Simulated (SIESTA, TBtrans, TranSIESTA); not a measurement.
# In chain with an S atom on top of one atom: electron transport, part 3 of 5

How does In chain with an S atom on top of one atom carry current as the voltage rises? The current runs along the third cell vector; the first and last atoms are layers of the leads.

SIESTA 5.4.2, TranSIESTA 5.4.2 and TBtrans 5.4.2; PBE, numerical atomic orbitals (DZP), PseudoDojo norm-conserving files converted to PSML; Green functions with half-infinite leads (the session's first sound run).

So far, transmission at the Fermi level: step 4 (transmission at zero bias) 1.09. Also open channels of the lead: step 4 3.00.

## (6) Transmission and current under bias, case first run, bias 0.2 V

This step: PBE, numerical atomic orbitals (DZP), PseudoDojo norm-conserving files converted to PSML; open system by non-equilibrium Green functions (TBtrans 5.4.2).

The transmission is formed anew from the Hamiltonian under bias, and the current is its integral weighted by the difference of the leads' Fermi functions.

TBT.fdf reads:

```
TS.Voltage 0.2 eV
%block TBT.k
  1 0 0 0.0
  0 1 0 0.0
  0 0 1 0.0
%endblock TBT.k
%block TBT.Contour.line
  from -2.0125 eV to 2.0125 eV
  delta 0.025 eV
  method mid-rule
%endblock TBT.Contour.line
TBT.T.Bulk true
TBT.DOS.Gf true
TBT.T.Eig 3
TBT.Elecs.Eta 0.0001 eV
TBT.DOS.A true
TBT.Current.Orb true
%include DEV.fdf
```

Launch:

```sh
> OMP_NUM_THREADS=1 mpirun -n 4 tbtrans TBT.fdf > main.tbt0.2.out
```

The program printed:

```text
[set-up: chosen lines alone; mixer, timer, moment and ruler lines and repeats of a warning are left out throughout]
                           *  WELCOME TO TBtrans  *
reinit: Reading from file TBT.fdf
reinit: System Label: DEV
tbt: Number of transport k-points = 1
tbt: Electronic temperature (reference)             =  300.0000 K
tbt: Voltage                                        =    0.2000 Volts
tbt:           >> Electrodes <<
tbt: >> Left
tbt:   Chemical shift                               =    0.100000 eV
tbt:   Electronic temperature                       =  300.000000 K
tbt:   Electrode self-energy imaginary Eta          =  0.1000E-03 eV
tbt: >> Right
tbt:   Chemical shift                               =   -0.100000 eV
tbt:   Electronic temperature                       =  300.000000 K
tbt:   Electrode self-energy imaginary Eta          =  0.1000E-03 eV
ts:              >> TBtrans contour <<
 Left principal cell is perfect!
 Right principal cell is perfect!
Region (6): [A]-device
  [ 4 -- 9 ]
  [ 1 -- 3 ]
  [ 4 -- 5 ]
  [ 10 -- 12 ]
  [ 8 -- 9 ]
Region (3): [TRI] device region
tbt: [memory] sum of electrode and sparse: 949.520 kB
tbt: Estimated file size of DEV.TBT.nc: 5.660 MB
[...]
Currents (ensure entire Fermi function window):
Left -> Right, V [V] / I [A]: 0.200000     V / 0.819160E-05 A
Left -> Right, V [V] / P [W]: 0.200000     V / -.798461E-06 W
```

Wall time 1.4 s (4 MPI ranks of Arm Neoverse V2, shared host); peak memory 0.19 GiB.

This step gave:

| Quantity | Value |
| --- | --- |
| transmission at the Fermi level | 1.079 |
| current | 1.64e-5 A, both spins |

One spin; bias 0.2 V; set to 0 where a lead has no channel. The transmission by energy, zero at the mean Fermi level:

| energy (eV) | transmission |
| --- | --- |
| -2.000 | 0 |
| -1.900 | 0 |
| -1.800 | 0 |
| -1.700 | 0 |
| -1.600 | 0 |
| -1.500 | 0 |
| -1.400 | 0 |
| -1.300 | 0 |
| -1.200 | 0 |
| -1.150 | 0.852 |
| -1.100 | 0.792 |
| -1.000 | 0.587 |
| -0.900 | 0.521 |
| -0.800 | 0.569 |
| -0.700 | 0.667 |
| -0.600 | 0.764 |
| -0.500 | 0.839 |
| -0.400 | 0.890 |
| -0.300 | 0.923 |
| -0.200 | 0.978 |
| -0.100 | 0.988 |
| 0.000 | 1.08 |
| 0.100 | 1.09 |
| 0.200 | 1.09 |
| 0.300 | 1.10 |
| 0.400 | 1.10 |
| 0.500 | 1.12 |
| 0.600 | 1.13 |
| 0.700 | 1.16 |
| 0.800 | 1.19 |
| 0.900 | 1.22 |
| 1.000 | 1.27 |
| 1.100 | 1.31 |
| 1.200 | 1.36 |
| 1.300 | 1.42 |
| 1.400 | 1.46 |
| 1.500 | 1.51 |
| 1.600 | 1.55 |
| 1.700 | 1.59 |
| 1.800 | 1.62 |
| 1.900 | 1.65 |
| 2.000 | 1.67 |

The current is 16.4 μA for both spins, so I/V is 1.06 G0. TBtrans prints one spin, half of that. By hand: Landauer's sum over the window from -0.1 to 0.1 eV: T at five even points is 0.988, 1.03, 1.08, 1.09, 1.09, Simpson's rule gives a mean of 1.06, and I ≈ 77.48 µS × 1.06 × 0.2 V = 16.4 μA, with sharp Fermi edges.

## (7) The open system under bias, case first run, bias 0.4 V

This step: PBE, numerical atomic orbitals (DZP), PseudoDojo norm-conserving files converted to PSML; open system by non-equilibrium Green functions (TranSIESTA 5.4.2).

The bias moves on to 0.4 V from the last converged density.

DEV.fdf reads:

```
SystemLabel DEV
NumberOfAtoms 12
NumberOfSpecies 2
%block ChemicalSpeciesLabel
  1 49 In
  2 16 S
%endblock ChemicalSpeciesLabel
LatticeConstant 1.0 Ang
%block LatticeVectors
  9.000000 0.000000 0.000000
  0.000000 9.000000 0.000000
  0.000000 0.000000 32.450000
%endblock LatticeVectors
AtomicCoordinatesFormat Ang
%block AtomicCoordinatesAndAtomicSpecies
  4.500000 4.500000 1.475000 1
  4.500000 4.500000 4.425000 1
  4.500000 4.500000 7.375000 1
  4.500000 4.500000 10.325000 1
  4.500000 4.500000 13.275000 1
  4.500000 4.500000 16.225000 1
  6.803000 4.500000 16.225000 2
  4.500000 4.500000 19.175000 1
  4.500000 4.500000 22.125000 1
  4.500000 4.500000 25.075000 1
  4.500000 4.500000 28.025000 1
  4.500000 4.500000 30.975000 1
%endblock AtomicCoordinatesAndAtomicSpecies
XC.Functional GGA
XC.Authors PBE
PAO.BasisSize DZP
PAO.EnergyShift 0.01 Ry
PAO.SplitNorm 0.15
Mesh.Cutoff 250 Ry
ElectronicTemperature 300 K
Spin non-polarized
MaxSCFIterations 120
SCF.MustConverge true
SCF.DM.Tolerance 0.002
SCF.H.Tolerance 0.03 eV
TS.SCF.DM.Tolerance 0.0001
TS.SCF.H.Tolerance 3.675e-04 Ry
SCF.Mixer.Method Pulay
SCF.Mixer.Weight 0.1
SCF.Mixer.History 4
WriteMullikenPop 1
%block kgrid.MonkhorstPack
  1 0 0 0.0
  0 1 0 0.0
  0 0 5 0.0
%endblock kgrid.MonkhorstPack
%block TS.Elecs
  Left
  Right
%endblock TS.Elecs
%block TS.Elec.Left
  HS ELEC.TSHS
  DM-init bulk
  chemical-potential Left
  semi-inf-direction -A3
  electrode-position 1
  bulk true
  Eta 0.0001 eV
  Out-of-core true
  tbt.Out-of-core false
%endblock TS.Elec.Left
%block TS.Elec.Right
  HS ELEC.TSHS
  DM-init bulk
  chemical-potential Right
  semi-inf-direction +A3
  electrode-position end -1
  bulk true
  Eta 0.0001 eV
  Out-of-core true
  tbt.Out-of-core false
%endblock TS.Elec.Right
%block TS.ChemPots
  Left
  Right
%endblock TS.ChemPots
%block TS.ChemPot.Left
  mu V/2
  contour.eq
    begin
      C-Left
      T-Left
    end
%endblock TS.ChemPot.Left
%block TS.Contour.C-Left
  part circle
  from -40.0 eV + V/2 to -10 kT + V/2
  points 25
  method g-legendre
%endblock TS.Contour.C-Left
%block TS.Contour.T-Left
  part tail
  from prev to inf
  points 10
  method g-fermi
%endblock TS.Contour.T-Left
%block TS.ChemPot.Right
  mu -V/2
  contour.eq
    begin
      C-Right
      T-Right
    end
%endblock TS.ChemPot.Right
%block TS.Contour.C-Right
  part circle
  from -40.0 eV - V/2 to -10 kT - V/2
  points 25
  method g-legendre
%endblock TS.Contour.C-Right
%block TS.Contour.T-Right
  part tail
  from prev to inf
  points 10
  method g-fermi
%endblock TS.Contour.T-Right
TS.Elecs.Neglect.Principal true
TS.Contours.Eq.Pole 2.5 eV
%block TS.Contours.nEq
  neq
%endblock TS.Contours.nEq
%block TS.Contour.nEq.neq
  part line
  from -|V|/2 - 5 kT to |V|/2 + 5 kT
  delta 0.02 eV
  method mid-rule
%endblock TS.Contour.nEq.neq
SaveElectrostaticPotential true
DM.UseSaveDM true
SolutionMethod transiesta
TS.Voltage 0.4 eV
TS.SCF.dQ.Converge false
TS.Contours.nEq.Eta 0.005 eV
```

Launch:

```sh
> OMP_NUM_THREADS=1 mpirun -n 4 siesta DEV.fdf > main.scf0.4.out
```

The program printed:

```text
[...]
initatomlists: Number of atoms, orbitals, and projectors:     12   211   216
siesta: k-grid: Number of k-points = 3
ts: Voltage                                         =    0.4000 Volts
Attempting to read DM, EDM from TSDE file... Succeeded...
InitMesh: MESH = 90 x 90 x 320 = 2592000
[...]
iscf     Eharris(eV)        E_KS(eV)     FreeEng(eV)     dDmax    Ef(eV) dHmax(eV)
[...]
ts-scf:   10   -24587.552828   -24587.553257   -24587.553257  0.000513 -3.325823  0.013187
ts-q:    70.161    38.160     0.849    38.160     0.840  0.105E-01
[...]
ts-q:    70.161    38.160     0.849    38.160     0.840  0.106E-01
ts-scf:   13   -24587.560540   -24587.559150   -24587.559150  0.000093 -3.325823  0.001206
[...]
SCF Convergence by DM+H criterion
max |DM_out - DM_in|         :     0.0000932779
max |H_out - H_in|      (eV) :     0.0012057976
     Q(TS) - Q(dev)          :     0.0105756447
SCF cycle converged after 13 iterations
Total charge                  [Q]  :    149.01058
Excess charge                [dQ]  :  1.05756E-02
siesta:         Total =  -20164.989123
siesta:         Fermi =      -3.325823
dhscf: Vacuum level (max, mean) =    0.935420    0.086659 eV
Job completed
```

It took 15 s on 4 MPI ranks; peak memory 1.1 GiB.

Electrostatic, mean over the points within 1.5 Å of the atoms' projections. Table of potential energy less that at 0 V, bias 0.4 V by z:

z (Å), potential energy less that at 0 V, bias 0.4 V (eV) and a bar from the least value:
```
        0      0.200 #############################
        1      0.200 #############################
        2      0.201 #############################
        3      0.201 ##############################
        4      0.201 ##############################
        5      0.202 ##############################
        6      0.202 ##############################
        7      0.201 ##############################
        8      0.199 #############################
        9      0.196 #############################
       10      0.208 ##############################
       11      0.175 ############################
       12      0.130 ########################
       13      0.100 ######################
       14      0.051 ###################
       15     -0.002 ###############
       16     -0.007 ##############
       17     -0.023 #############
       18     -0.057 ###########
       19     -0.101 ########
       20     -0.123 ######
       21     -0.153 ####
       22     -0.192 #
       23     -0.203 
       24     -0.205 
       25     -0.202 
       26     -0.203 
       27     -0.203 
       28     -0.202 
       29     -0.202 
       30     -0.202 
       31     -0.202 
       32     -0.201
```

The open region is not held to a fixed charge; it ends 0.011 electron over neutrality, which is small.

## (8) Transmission and current under bias, case first run, bias 0.4 V

This step: PBE, numerical atomic orbitals (DZP), PseudoDojo norm-conserving files converted to PSML; open system by non-equilibrium Green functions (TBtrans 5.4.2).

Edit TBT.fdf of step 6 so:

```diff
@@ -1,2 +1,2 @@
-TS.Voltage 0.2 eV
+TS.Voltage 0.4 eV
 %block TBT.k
```

Launch:

```sh
> OMP_NUM_THREADS=1 mpirun -n 4 tbtrans TBT.fdf > main.tbt0.4.out
```

The program printed:

```text
[set-up: chosen lines alone; mixer, timer, moment and ruler lines and repeats of a warning are left out throughout]
                           *  WELCOME TO TBtrans  *
reinit: Reading from file TBT.fdf
reinit: System Label: DEV
tbt: Number of transport k-points = 1
tbt: Electronic temperature (reference)             =  300.0000 K
tbt: Voltage                                        =    0.4000 Volts
tbt:           >> Electrodes <<
tbt: >> Left
tbt:   Chemical shift                               =    0.200000 eV
tbt:   Electronic temperature                       =  300.000000 K
[...]
tbt:   Chemical shift                               =   -0.200000 eV
tbt:   Electronic temperature                       =  300.000000 K
tbt:   Electrode self-energy imaginary Eta          =  0.1000E-03 eV
ts:              >> TBtrans contour <<
 Left principal cell is perfect!
 Right principal cell is perfect!
Region (6): [A]-device
  [ 4 -- 9 ]
  [ 1 -- 3 ]
  [ 4 -- 5 ]
  [ 10 -- 12 ]
  [ 8 -- 9 ]
Region (3): [TRI] device region
tbt: [memory] sum of electrode and sparse: 949.520 kB
tbt: Estimated file size of DEV.TBT.nc: 5.660 MB
[...]
Currents (ensure entire Fermi function window):
Left -> Right, V [V] / I [A]: 0.400000     V / 0.158705E-04 A
Left -> Right, V [V] / P [W]: 0.400000     V / -.309494E-05 W
```

Run time: 1.4 s. Hardware: 4 MPI ranks; peak memory 0.19 GiB.

One spin; bias 0.4 V; set to 0 where a lead has no channel. The transmission by energy, zero at the mean Fermi level:

| energy (eV) | transmission |
| --- | --- |
| -2.000 | 0 |
| -1.900 | 0 |
| -1.800 | 0 |
| -1.700 | 0 |
| -1.600 | 0 |
| -1.500 | 0 |
| -1.400 | 0 |
| -1.300 | 0 |
| -1.200 | 0 |
| -1.100 | 0 |
| -1.000 | 0.486 |
| -0.900 | 0.488 |
| -0.800 | 0.563 |
| -0.700 | 0.672 |
| -0.600 | 0.772 |
| -0.500 | 0.847 |
| -0.400 | 0.896 |
| -0.300 | 0.967 |
| -0.200 | 0.984 |
| -0.100 | 0.989 |
| 0.000 | 0.989 |
| 0.100 | 1.08 |
| 0.200 | 1.10 |
| 0.300 | 1.10 |
| 0.400 | 1.11 |
| 0.500 | 1.12 |
| 0.600 | 1.14 |
| 0.700 | 1.16 |
| 0.800 | 1.19 |
| 0.900 | 1.23 |
| 1.000 | 1.27 |
| 1.100 | 1.32 |
| 1.200 | 1.37 |
| 1.300 | 1.42 |
| 1.400 | 1.47 |
| 1.500 | 1.51 |
| 1.600 | 1.55 |
| 1.700 | 1.59 |
| 1.800 | 1.62 |
| 1.900 | 1.65 |
| 2.000 | 1.67 |

The current is 31.7 μA for both spins, so I/V is 1.02 G0. TBtrans prints one spin, half of that.

## (9) The open system under bias, case first run, bias 0.6 V

This step: PBE, numerical atomic orbitals (DZP), PseudoDojo norm-conserving files converted to PSML; open system by non-equilibrium Green functions (TranSIESTA 5.4.2).

The bias moves on to 0.6 V from the last converged density.

Edit DEV.fdf of step 7 so:

```diff
@@ -135,3 +135,3 @@
 SolutionMethod transiesta
-TS.Voltage 0.4 eV
+TS.Voltage 0.6 eV
 TS.SCF.dQ.Converge false
```

Launch:

```sh
> OMP_NUM_THREADS=1 mpirun -n 4 siesta DEV.fdf > main.scf0.6.out
```

The program printed:

```text
[...]
initatomlists: Number of atoms, orbitals, and projectors:     12   211   216
siesta: k-grid: Number of k-points = 3
ts: Voltage                                         =    0.6000 Volts
Attempting to read DM, EDM from TSDE file... Succeeded...
InitMesh: MESH = 90 x 90 x 320 = 2592000
[...]
iscf     Eharris(eV)        E_KS(eV)     FreeEng(eV)     dDmax    Ef(eV) dHmax(eV)
[...]
ts-scf:   12   -24587.497074   -24587.496174   -24587.496174  0.000134 -3.325823  0.004880
ts-q:    70.165    38.160     0.851    38.160     0.836  0.120E-01
[...]
ts-q:    70.164    38.160     0.851    38.160     0.836  0.117E-01
ts-scf:   15   -24587.502624   -24587.501112   -24587.501112  0.000085 -3.325823  0.001256
[...]
SCF Convergence by DM+H criterion
max |DM_out - DM_in|         :     0.0000846052
max |H_out - H_in|      (eV) :     0.0012563383
     Q(TS) - Q(dev)          :     0.0117338842
SCF cycle converged after 15 iterations
Total charge                  [Q]  :    149.01173
Excess charge                [dQ]  :  1.17339E-02
siesta:         Total =  -20164.931084
siesta:         Fermi =      -3.325823
dhscf: Vacuum level (max, mean) =    0.933441    0.088375 eV
Job completed
```

Wall time 17 s (4 MPI ranks); peak memory 1.1 GiB.

Electrostatic, mean over the points within 1.5 Å of the atoms' projections. The potential energy less that at 0 V, bias 0.6 V by z:

| z (Å) | potential energy less that at 0 V, bias 0.6 V (eV) |
| --- | --- |
| 0 | 0.300 |
| 2 | 0.301 |
| 4 | 0.303 |
| 6 | 0.306 |
| 8 | 0.301 |
| 10 | 0.323 |
| 12 | 0.212 |
| 14 | 0.0816 |
| 16 | -0.0190 |
| 18 | -0.0918 |
| 20 | -0.184 |
| 22 | -0.285 |
| 24 | -0.307 |
| 26 | -0.305 |
| 28 | -0.304 |
| 30 | -0.303 |
| 32 | -0.302 |

The open region is not held to a fixed charge; it ends 0.012 electron over neutrality, which is small.

## (10) Transmission and current under bias, case first run, bias 0.6 V

This step: PBE, numerical atomic orbitals (DZP), PseudoDojo norm-conserving files converted to PSML; open system by non-equilibrium Green functions (TBtrans 5.4.2).

Edit TBT.fdf of step 8 so:

```diff
@@ -1,2 +1,2 @@
-TS.Voltage 0.4 eV
+TS.Voltage 0.6 eV
 %block TBT.k
```

Launch:

```sh
> OMP_NUM_THREADS=1 mpirun -n 4 tbtrans TBT.fdf > main.tbt0.6.out
```

The program printed:

```text
[set-up: chosen lines alone; mixer, timer, moment and ruler lines and repeats of a warning are left out throughout]
                           *  WELCOME TO TBtrans  *
reinit: Reading from file TBT.fdf
reinit: System Label: DEV
tbt: Number of transport k-points = 1
tbt: Electronic temperature (reference)             =  300.0000 K
tbt: Voltage                                        =    0.6000 Volts
tbt:           >> Electrodes <<
tbt: >> Left
tbt:   Chemical shift                               =    0.300000 eV
tbt:   Electronic temperature                       =  300.000000 K
[...]
tbt:   Chemical shift                               =   -0.300000 eV
tbt:   Electronic temperature                       =  300.000000 K
tbt:   Electrode self-energy imaginary Eta          =  0.1000E-03 eV
ts:              >> TBtrans contour <<
 Left principal cell is perfect!
 Right principal cell is perfect!
Region (6): [A]-device
  [ 4 -- 9 ]
  [ 1 -- 3 ]
  [ 4 -- 5 ]
  [ 10 -- 12 ]
  [ 8 -- 9 ]
Region (3): [TRI] device region
tbt: [memory] sum of electrode and sparse: 949.520 kB
tbt: Estimated file size of DEV.TBT.nc: 5.660 MB
[...]
Currents (ensure entire Fermi function window):
Left -> Right, V [V] / I [A]: 0.600000     V / 0.235657E-04 A
Left -> Right, V [V] / P [W]: 0.600000     V / -.691475E-05 W
```

The job ended after 1.4 s (4 MPI ranks; peak memory 0.2 GiB).

One spin; bias 0.6 V; set to 0 where a lead has no channel. Table of transmission by energy, zero at the mean Fermi level:

energy (eV), transmission and a bar:
```
   -2.000       0.00 
   -1.900       0.00 
   -1.800       0.00 
   -1.700       0.00 
   -1.600       0.00 
   -1.500       0.00 
   -1.400       0.00 
   -1.300       0.00 
   -1.200       0.00 
   -1.100       0.00 
   -1.000       0.00 
   -0.900       0.41 #######
   -0.800       0.54 ##########
   -0.700       0.67 ############
   -0.600       0.78 ##############
   -0.500       0.86 ###############
   -0.400       0.95 #################
   -0.300       0.98 ##################
   -0.200       0.99 ##################
   -0.100       0.99 ##################
    0.000       0.99 ##################
    0.100       0.99 ##################
    0.200       1.09 ####################
    0.300       1.11 ####################
    0.400       1.12 ####################
    0.500       1.13 ####################
    0.600       1.15 #####################
    0.700       1.17 #####################
    0.800       1.20 ######################
    0.900       1.24 ######################
    1.000       1.28 #######################
    1.100       1.33 ########################
    1.200       1.37 #########################
    1.300       1.42 #########################
    1.400       1.47 ##########################
    1.500       1.51 ###########################
    1.600       1.55 ############################
    1.700       1.59 #############################
    1.800       1.62 #############################
    1.900       1.65 ##############################
    2.000       1.67 ##############################
```

The current is 47.1 μA for both spins, so I/V is 1.01 G0. TBtrans prints one spin, half of that.

## (11) Transmission and current under bias, case first run, bias 0.8 V

The self-consistent run for this step, of the same form as before, is left out; it ended after 16 cycles with 0.012 electron out of balance.

Edit TBT.fdf of step 10 so:

```diff
@@ -1,2 +1,2 @@
-TS.Voltage 0.6 eV
+TS.Voltage 0.8 eV
 %block TBT.k
```

Launch:

```sh
> OMP_NUM_THREADS=1 mpirun -n 4 tbtrans TBT.fdf > main.tbt0.8.out
```

The program printed:

```text
[set-up: chosen lines alone; mixer, timer, moment and ruler lines and repeats of a warning are left out throughout]
                           *  WELCOME TO TBtrans  *
reinit: Reading from file TBT.fdf
reinit: System Label: DEV
tbt: Number of transport k-points = 1
tbt: Electronic temperature (reference)             =  300.0000 K
tbt: Voltage                                        =    0.8000 Volts
tbt:           >> Electrodes <<
tbt: >> Left
tbt:   Chemical shift                               =    0.400000 eV
tbt:   Electronic temperature                       =  300.000000 K
[...]
tbt:   Chemical shift                               =   -0.400000 eV
tbt:   Electronic temperature                       =  300.000000 K
tbt:   Electrode self-energy imaginary Eta          =  0.1000E-03 eV
ts:              >> TBtrans contour <<
 Left principal cell is perfect!
 Right principal cell is perfect!
Region (6): [A]-device
  [ 4 -- 9 ]
  [ 1 -- 3 ]
  [ 4 -- 5 ]
  [ 10 -- 12 ]
  [ 8 -- 9 ]
Region (3): [TRI] device region
tbt: [memory] sum of electrode and sparse: 949.520 kB
tbt: Estimated file size of DEV.TBT.nc: 5.660 MB
[...]
Currents (ensure entire Fermi function window):
Left -> Right, V [V] / I [A]: 0.800000     V / 0.313231E-04 A
Left -> Right, V [V] / P [W]: 0.800000     V / -.122505E-04 W
```

It took 1.4 s on 4 MPI ranks; peak memory 0.2 GiB.

One spin; bias 0.8 V; set to 0 where a lead has no channel. Table of transmission by energy, zero at the mean Fermi level:

| energy (eV) | transmission |
| --- | --- |
| -2.000 | 0 |
| -1.900 | 0 |
| -1.800 | 0 |
| -1.700 | 0 |
| -1.625 | 0.725 |
| -1.600 | 0.702 |
| -1.500 | 0 |
| -1.400 | 0 |
| -1.300 | 0 |
| -1.200 | 0 |
| -1.100 | 0 |
| -1.000 | 0 |
| -0.900 | 0 |
| -0.800 | 0.484 |
| -0.700 | 0.669 |
| -0.600 | 0.796 |
| -0.500 | 0.932 |
| -0.400 | 0.966 |
| -0.300 | 0.980 |
| -0.200 | 0.986 |
| -0.100 | 0.990 |
| 0.000 | 0.992 |
| 0.100 | 0.993 |
| 0.200 | 0.991 |
| 0.300 | 1.11 |
| 0.400 | 1.13 |
| 0.500 | 1.14 |
| 0.600 | 1.16 |
| 0.700 | 1.19 |
| 0.800 | 1.22 |
| 0.900 | 1.25 |
| 1.000 | 1.29 |
| 1.100 | 1.34 |
| 1.200 | 1.38 |
| 1.300 | 1.43 |
| 1.400 | 1.47 |
| 1.500 | 1.51 |
| 1.600 | 1.55 |
| 1.700 | 1.59 |
| 1.800 | 1.62 |
| 1.900 | 1.65 |
| 2.000 | 1.67 |

The current is 62.6 μA for both spins, so I/V is 1.01 G0. TBtrans prints one spin, half of that.

(Continued in part 4 of 5.)

[Logs are printed without paths, hosts, clocks, repeated set-up lines and the standing remarks that a program may print on its own settings, such as how far it seeks lower states.]

[Hosts, paths, dates, database ids (printed as entryN), source tags and the programs' standing remarks are cut or masked in the printed files.]

[The hand estimate by Mott's formula is printed only where it lies within 25 % of the full integral.]
